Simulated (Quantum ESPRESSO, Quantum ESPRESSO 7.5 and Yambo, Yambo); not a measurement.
**Te2W (2H monolayer): G0W0 with Yambo, start to end**

How does a plane-wave GW calculation on Te2W (2H monolayer) run from the first input to the gap?

Program: Quantum ESPRESSO 7.5 and Yambo 5.3.0. Level of theory: PBE and many-body steps on it, plane waves. Results are calculated unless marked as measured.

## Step 1: The starting structure

The cell holds 3 atoms: 1 W and 2 Te. Its edges and angles: a = 3.563 Å, b = 3.563 Å, c = 17.000 Å, α = 90.0°, β = 90.0°, γ = 120.0°. Vacuum lies along c.

The structure was relaxed with PBE. The runs that relaxed it are not among those shown. Spin-orbit coupling is left out unless a step names it.

## Step 2: Ground state

This step: Quantum ESPRESSO 7.5; DFT, PBE, plane waves, norm-conserving pseudopotentials.

The ground-state density comes first.

File pw.in:

```
&control
  calculation = 'scf'
  prefix = 'x'
  outdir = 'o'
  pseudo_dir = 'pseudo'
/
&system
  ibrav = 0
  nat = 3
  ntyp = 2
  ecutwfc = 88.0
  nbnd = 36
  force_symmorphic = .true.
/
&electrons
  conv_thr = 1e-10
  electron_maxstep = 80
  mixing_beta = 0.5
/
ATOMIC_SPECIES
  W 183.84 W.upf
  Te 127.6 Te.upf
CELL_PARAMETERS angstrom
  3.5629589820 0.0000000000 0.0000000000
  -1.7814794910 3.0856129910 0.0000000000
  0.0000000000 0.0000000000 17.0000000000
ATOMIC_POSITIONS crystal
  W 0.3333333333 0.6666666667 0.5000000000
  Te 0.6666666667 0.3333333333 0.6068404157
  Te 0.6666666667 0.3333333333 0.3931595843
K_POINTS automatic
  12 12 1 0 0 0
```

Run with:

```
$ OMP_NUM_THREADS=1 mpirun -n 8 pw.x -nk 8 -in pw.in > pw.out
```

Output:

```text
Program PWSCF v.7.5 starts

     This program is part of the open-source Quantum ESPRESSO suite
     for quantum simulation of materials; please cite
         "P. Giannozzi et al., J. Phys.:Condens. Matter 21 395502 (2009);
         "P. Giannozzi et al., J. Phys.:Condens. Matter 29 465901 (2017);
         "P. Giannozzi et al., J. Chem. Phys. 152 154105 (2020);
     in publications or presentations arising from this work. More details at
     Message from routine setup:
     using ibrav=0 with symmetry is DISCOURAGED, use correct ibrav instead

     G-vector sticks info

     bravais-lattice index     =            0
     lattice parameter (alat)  =       6.7330  a.u.
     unit-cell volume          =    1261.2402 (a.u.)^3
     number of atoms/cell      =            3
     number of atomic types    =            2
     number of electrons       =        62.00
     number of Kohn-Sham states=           36
     kinetic-energy cutoff     =      88.0000  Ry
     charge density cutoff     =     352.0000  Ry
     scf convergence threshold =      1.0E-10
     mixing beta               =       0.5000
     number of iterations used =            8  plain     mixing
     Exchange-correlation= PBE
                           (   1   4   3   4   0   0   0)

     celldm(1)=   6.733017  celldm(2)=   0.000000  celldm(3)=   0.000000
     celldm(4)=   0.000000  celldm(5)=   0.000000  celldm(6)=   0.000000

     crystal axes: (cart. coord. in units of alat)
               a(1) = (   1.000000   0.000000   0.000000 )
               a(2) = (  -0.500000   0.866025   0.000000 )
               a(3) = (   0.000000   0.000000   4.771315 )

     reciprocal axes: (cart. coord. in units 2 pi/alat)
               b(1) = (  1.000000  0.577350 -0.000000 )
               b(2) = (  0.000000  1.154701  0.000000 )
               b(3) = (  0.000000 -0.000000  0.209586 )
     Pseudo is Norm-conserving + core correction, Zval = 14.0
     Generated using ONCVPSP code by D. R. Hamann
     Using radial grid of 1396 points,  8 beta functions with:
     Pseudo is Norm-conserving + core correction, Zval = 24.0
     Generated using ONCVPSP code by D. R. Hamann
     Using radial grid of 1294 points,  8 beta functions with:
     W                14.00   183.84000     W ( 1.00)
     Te               24.00   127.60000     Te( 1.00)

     12 Sym. Ops. (no inversion) found

   Cartesian axes

     site n.     atom                  positions (alat units)
         1        W      tau(   1) = (  -0.0000000   0.5773503   2.3856576  )
         2        Te     tau(   2) = (   0.5000000   0.2886751   2.8954268  )
         3        Te     tau(   3) = (   0.5000000   0.2886751   1.8758883  )

     number of k points=    19
                       cart. coord. in units 2pi/alat
        k(    1) = (   0.0000000   0.0000000   0.0000000), wk =   0.0138889
        k(    2) = (   0.0000000   0.0962250   0.0000000), wk =   0.0833333
        k(    3) = (   0.0000000   0.1924501   0.0000000), wk =   0.0833333
        k(    4) = (   0.0000000   0.2886751   0.0000000), wk =   0.0833333
        k(    5) = (   0.0000000   0.3849002   0.0000000), wk =   0.0833333
        k(    6) = (   0.0000000   0.4811252   0.0000000), wk =   0.0833333
        k(    7) = (   0.0000000  -0.5773503   0.0000000), wk =   0.0416667
        k(    8) = (   0.0833333   0.1443376   0.0000000), wk =   0.0833333
        k(    9) = (   0.0833333   0.2405626   0.0000000), wk =   0.1666667
        k(   10) = (   0.0833333   0.3367877   0.0000000), wk =   0.1666667
     [... 7 further rows ...]
        k(   18) = (   0.2500000   0.5292377   0.0000000), wk =   0.1666667
        k(   19) = (   0.3333333   0.5773503   0.0000000), wk =   0.0277778

     Dense  grid:   140513 G-vectors     FFT dimensions: (  45,  45, 192)

     Initial potential from superposition of free atoms

     starting charge      61.9991, renormalised to      62.0000
     Starting wfcs are   36 randomized atomic wfcs

     per-process dynamical memory:   128.4 Mb

     Self-consistent Calculation

     iteration #  1     ecut=    88.00 Ry     beta= 0.50

     Threshold (ethr) on eigenvalues was too large:
     Diagonalizing with lowered threshold

     total energy              =   -1273.64513116 Ry
     estimated scf accuracy    <       0.14883742 Ry

     iteration #  2     ecut=    88.00 Ry     beta= 0.50

     total energy              =   -1273.62010913 Ry
     estimated scf accuracy    <       0.68015854 Ry

     iteration #  3     ecut=    88.00 Ry     beta= 0.50

     total energy              =   -1273.70665521 Ry
     estimated scf accuracy    <       0.00794430 Ry

     iteration #  4     ecut=    88.00 Ry     beta= 0.50

     total energy              =   -1273.70775125 Ry
     estimated scf accuracy    <       0.00069706 Ry

     iteration #  5     ecut=    88.00 Ry     beta= 0.50

     total energy              =   -1273.70782760 Ry
     estimated scf accuracy    <       0.00005530 Ry

     iteration #  6     ecut=    88.00 Ry     beta= 0.50

     total energy              =   -1273.70784116 Ry
     estimated scf accuracy    <       0.00001212 Ry

     iteration #  7     ecut=    88.00 Ry     beta= 0.50

     total energy              =   -1273.70784124 Ry
     estimated scf accuracy    <       0.00000165 Ry

     iteration #  8     ecut=    88.00 Ry     beta= 0.50

     total energy              =   -1273.70784204 Ry
     estimated scf accuracy    <       0.00000112 Ry

     iteration #  9     ecut=    88.00 Ry     beta= 0.50

     total energy              =   -1273.70784200 Ry
     estimated scf accuracy    <       0.00000021 Ry

     iteration # 10     ecut=    88.00 Ry     beta= 0.50

     total energy              =   -1273.70784207 Ry
     estimated scf accuracy    <          9.3E-09 Ry

     iteration # 11     ecut=    88.00 Ry     beta= 0.50

     total energy              =   -1273.70784207 Ry
     estimated scf accuracy    <          2.9E-09 Ry

     iteration # 12     ecut=    88.00 Ry     beta= 0.50

     End of self-consistent calculation

          k = 0.0000 0.0000 0.0000 ( 17489 PWs)   bands (ev):

  -156.3903-156.3903-106.4367-106.4367-106.4367-106.4367-106.3753-106.3752
   -71.1036 -35.2961 -35.2798 -35.2798 -33.7277 -33.7277 -33.7178 -33.7178
   -33.6720 -33.6720 -33.6625 -33.6611 -33.6611 -33.6542 -10.0601  -8.9126
    -2.6461   0.9332   1.0960   1.0960   1.9929   1.9929   2.3959   5.9141
     5.9141   6.1736   6.1736   6.7380

          k = 0.0000 0.0962 0.0000 ( 17521 PWs)   bands (ev):

  -156.3903-156.3903-106.4367-106.4367-106.4367-106.4367-106.3753-106.3752
   -71.1034 -35.2971 -35.2852 -35.2815 -33.7267 -33.7266 -33.7186 -33.7174
   -33.6723 -33.6711 -33.6637 -33.6605 -33.6601 -33.6534  -9.9614  -8.8484
    -2.5318   0.7857   0.8303   1.1765   1.8492   2.0008   2.3850   5.5702
     5.6083   5.9792   6.0310   6.9705

          k = 0.0000 0.1925 0.0000 ( 17517 PWs)   bands (ev):

  -156.3903-156.3903-106.4368-106.4368-106.4367-106.4367-106.3753-106.3752
   -71.1029 -35.3000 -35.2999 -35.2861 -33.7238 -33.7236 -33.7201 -33.7152
   -33.6725 -33.6681 -33.6666 -33.6592 -33.6574 -33.6517  -9.6743  -8.6624
    -2.2069   0.1418   0.4074   1.4022   1.5034   1.8398   2.2878   4.8490
     5.1763   5.5393   6.2883   7.2937

          k = 0.0000 0.2887 0.0000 ( 17561 PWs)   bands (ev):

     [... further k-points ...]

     highest occupied, lowest unoccupied level (ev):     2.9054    3.9582

!    total energy              =   -1273.70784207 Ry
     estimated scf accuracy    <          1.5E-11 Ry

     The total energy is the sum of the following terms:
     one-electron contribution =   -3679.01125931 Ry
     hartree contribution      =    1800.59578329 Ry
     xc contribution           =    -177.81916536 Ry
     ewald contribution        =     782.52679932 Ry

     convergence has been achieved in  12 iterations

     XML data file, charge density, pseudopotentials, collected wavefunctions

=------------------------------------------------------------------------------=
   JOB DONE.
=------------------------------------------------------------------------------=
```

Elapsed: 55 s, on 8 MPI ranks of Arm Neoverse V1, shared host; peak memory 1.6 GiB; 7.3 min of CPU time.

Numbers from this step:

- total energy: -17329.6780 eV
- gap: 1.053 eV
- k of the valence top: 0.3333, 0.3333, 0
- k of the conduction bottom: 0.3333, 0.3333, 0
- least direct gap: 1.053 eV

The gap is direct, at (0.333, 0.333, 0.000).

## Step 3: Bands along the symmetry lines

Levels along a band path, at the cheap level, show where the edges lie and whether the meshes to come will hold them.

File pw.in:

```
&control
  calculation = 'bands'
  prefix = 'x'
  outdir = 'o'
  pseudo_dir = 'pseudo'
/
&system
  ibrav = 0
  nat = 3
  ntyp = 2
  ecutwfc = 88.0
  nbnd = 37
  force_symmorphic = .true.
/
&electrons
  conv_thr = 1e-9
  electron_maxstep = 80
  diago_full_acc = .true.
  diago_thr_init = 5e-6
/
ATOMIC_SPECIES
  W 183.84 W.upf
  Te 127.6 Te.upf
CELL_PARAMETERS angstrom
  3.5629589820 0.0000000000 0.0000000000
  -1.7814794910 3.0856129910 0.0000000000
  0.0000000000 0.0000000000 17.0000000000
ATOMIC_POSITIONS crystal
  W 0.3333333333 0.6666666667 0.5000000000
  Te 0.6666666667 0.3333333333 0.6068404157
  Te 0.6666666667 0.3333333333 0.3931595843
K_POINTS crystal
  25
  0.00000000 0.00000000 0.00000000 1
  0.06250000 0.00000000 0.00000000 1
  0.12500000 0.00000000 0.00000000 1
  0.18750000 0.00000000 0.00000000 1
  0.25000000 0.00000000 0.00000000 1
  0.31250000 0.00000000 0.00000000 1
  0.37500000 0.00000000 0.00000000 1
  0.43750000 0.00000000 0.00000000 1
  0.50000000 0.00000000 0.00000000 1
  0.47916667 0.04166667 0.00000000 1
  0.45833333 0.08333333 0.00000000 1
  0.43750000 0.12500000 0.00000000 1
  0.41666666 0.16666666 0.00000000 1
  0.39583333 0.20833333 0.00000000 1
  0.37500000 0.25000000 0.00000000 1
  0.35416666 0.29166666 0.00000000 1
  0.33333333 0.33333333 0.00000000 1
  0.29166666 0.29166666 0.00000000 1
  0.25000000 0.25000000 0.00000000 1
  0.20833333 0.20833333 0.00000000 1
  0.16666666 0.16666666 0.00000000 1
  0.12500000 0.12500000 0.00000000 1
  0.08333333 0.08333333 0.00000000 1
  0.04166667 0.04166667 0.00000000 1
  0.00000000 0.00000000 0.00000000 1
```

Output:

```text
[banner, memory and clock lines left out]
Program PWSCF v.7.5 starts

     Atomic positions and unit cell read from directory:
     o/x.save/

     Message from routine setup:
     using ibrav=0 with symmetry is DISCOURAGED, use correct ibrav instead

     G-vector sticks info

     bravais-lattice index     =            0
     lattice parameter (alat)  =       6.7330  a.u.
     unit-cell volume          =    1261.2402 (a.u.)^3
     number of atoms/cell      =            3
     number of atomic types    =            2
     number of electrons       =        62.00
     number of Kohn-Sham states=           37
     kinetic-energy cutoff     =      88.0000  Ry
     charge density cutoff     =     352.0000  Ry
     Exchange-correlation= PBE
                           (   1   4   3   4   0   0   0)

     celldm(1)=   6.733017  celldm(2)=   0.000000  celldm(3)=   0.000000
     celldm(4)=   0.000000  celldm(5)=   0.000000  celldm(6)=   0.000000

     crystal axes: (cart. coord. in units of alat)
               a(1) = (   1.000000   0.000000   0.000000 )
               a(2) = (  -0.500000   0.866025   0.000000 )
               a(3) = (   0.000000   0.000000   4.771315 )

     reciprocal axes: (cart. coord. in units 2 pi/alat)
               b(1) = (  1.000000  0.577350 -0.000000 )
               b(2) = (  0.000000  1.154701  0.000000 )
               b(3) = (  0.000000 -0.000000  0.209586 )
     Pseudo is Norm-conserving + core correction, Zval = 14.0
     Generated using ONCVPSP code by D. R. Hamann
     Using radial grid of 1396 points,  8 beta functions with:
     Pseudo is Norm-conserving + core correction, Zval = 24.0
     Generated using ONCVPSP code by D. R. Hamann
     Using radial grid of 1294 points,  8 beta functions with:
     W                14.00   183.84000     W ( 1.00)
     Te               24.00   127.60000     Te( 1.00)

     12 Sym. Ops. (no inversion) found

   Cartesian axes

     site n.     atom                  positions (alat units)
         1        W      tau(   1) = (  -0.0000000   0.5773503   2.3856576  )
         2        Te     tau(   2) = (   0.5000000   0.2886751   2.8954268  )
         3        Te     tau(   3) = (   0.5000000   0.2886751   1.8758883  )

     number of k points=    25
                       cart. coord. in units 2pi/alat
        k(    1) = (   0.0000000   0.0000000   0.0000000), wk =   0.0800000
        k(    2) = (   0.0625000   0.0360844   0.0000000), wk =   0.0800000
        k(    3) = (   0.1250000   0.0721688   0.0000000), wk =   0.0800000
[...]
[... 13 further rows ...]
        k(   24) = (   0.0416667   0.0721688   0.0000000), wk =   0.0800000
        k(   25) = (   0.0000000   0.0000000   0.0000000), wk =   0.0800000

     Dense  grid:   140513 G-vectors     FFT dimensions: (  45,  45, 192)

     The potential is recalculated from file :
     o/x.save/charge-density

     Starting wfcs are   36 randomized atomic wfcs +    1 random wfcs

     Band Structure Calculation

     End of band structure calculation

          k = 0.0000 0.0000 0.0000 ( 17489 PWs)   bands (ev):

  -156.3903-156.3903-106.4367-106.4367-106.4367-106.4367-106.3753-106.3753
   -71.1036 -35.2961 -35.2798 -35.2798 -33.7277 -33.7277 -33.7178 -33.7178
   -33.6720 -33.6720 -33.6625 -33.6611 -33.6611 -33.6542 -10.0601  -8.9126
    -2.6461   0.9332   1.0960   1.0960   1.9929   1.9929   2.3959   5.9141
     5.9141   6.1736   6.1736   6.7379   7.3549

          k = 0.0625 0.0361 0.0000 ( 17517 PWs)   bands (ev):

  -156.3903-156.3903-106.4367-106.4367-106.4367-106.4367-106.3753-106.3753
[...]
5.8075   5.9823   6.0604   6.8981   7.4240

          k = 0.1250 0.0722 0.0000 ( 17521 PWs)   bands (ev):

  -156.3903-156.3903-106.4368-106.4368-106.4367-106.4367-106.3753-106.3752
[...]
5.3240   5.7740   6.1527   7.1224   7.6201

[...]
k = 0.0417 0.0722 0.0000 ( 17518 PWs)   bands (ev):

  -156.3903-156.3903-106.4367-106.4367-106.4367-106.4367-106.3753-106.3753
[...]
5.7217   6.0044   6.0171   6.9331   7.4466

          k = 0.0000 0.0000 0.0000 ( 17489 PWs)   bands (ev):

  -156.3903-156.3903-106.4367-106.4367-106.4367-106.4367-106.3753-106.3753
[...]
-33.6720 -33.6720 -33.6625 -33.6611 -33.6611 -33.6542 -10.0601  -8.9126
    -2.6461   0.9332   1.0960   1.0960   1.9929   1.9929   2.3959   5.9141
     5.9141   6.1736   6.1736   6.7379   7.3549

     XML data file, pseudopotentials, collected wavefunctions
```

It took 16 s on 8 MPI ranks; peak memory 1.3 GiB.

Numbers from this step:

```yaml
gap: 1.053 eV
k_of_the_valence_top: 0.3333, 0.3333, 0
k_of_the_conduction_bottom: 0.3333, 0.3333, 0
least_direct_gap: 1.053 eV
```

The gap is 1.053 eV, as in the run before at this level.

Electronic bands along the path, in eV, zero at the top of the highest filled band:

```
  point  band 28  band 29  band 30  band 31  band 32  band 33  band 34  band 35
      Γ    -1.81    -0.91    -0.91    -0.51     3.01     3.01     3.27     3.27
halfway    -1.80    -1.41    -1.18    -0.89     1.57     2.18     2.37     3.63
      M    -2.44    -1.81    -0.97    -0.56     1.70     2.02     2.88     3.39
halfway    -2.87    -2.46    -1.80    -0.31     1.55     2.25     2.61     3.54
      K    -3.20    -3.17    -1.90     0.00     1.05     2.07     2.79     4.20
halfway    -2.64    -1.71    -1.08    -0.63     1.34     1.94     2.13     3.65
      Γ    -1.81    -0.91    -0.91    -0.51     3.01     3.01     3.27     3.27
```

[end of part 1 of 3]

[Paths, hosts, dates, memory and timing lines, banners, echoed tables and standing remarks are left out of the program output.]

[Logs are printed without paths, hosts, clocks, repeated set-up lines and the standing remarks that a program may print on its own settings, such as how far it seeks lower states.]

[Runs of the session that timed out or met a known fault of the program may be left out.]

[Hosts, paths, dates, database ids (printed as entryN), source tags and the programs' standing remarks are cut or masked in the printed files.]
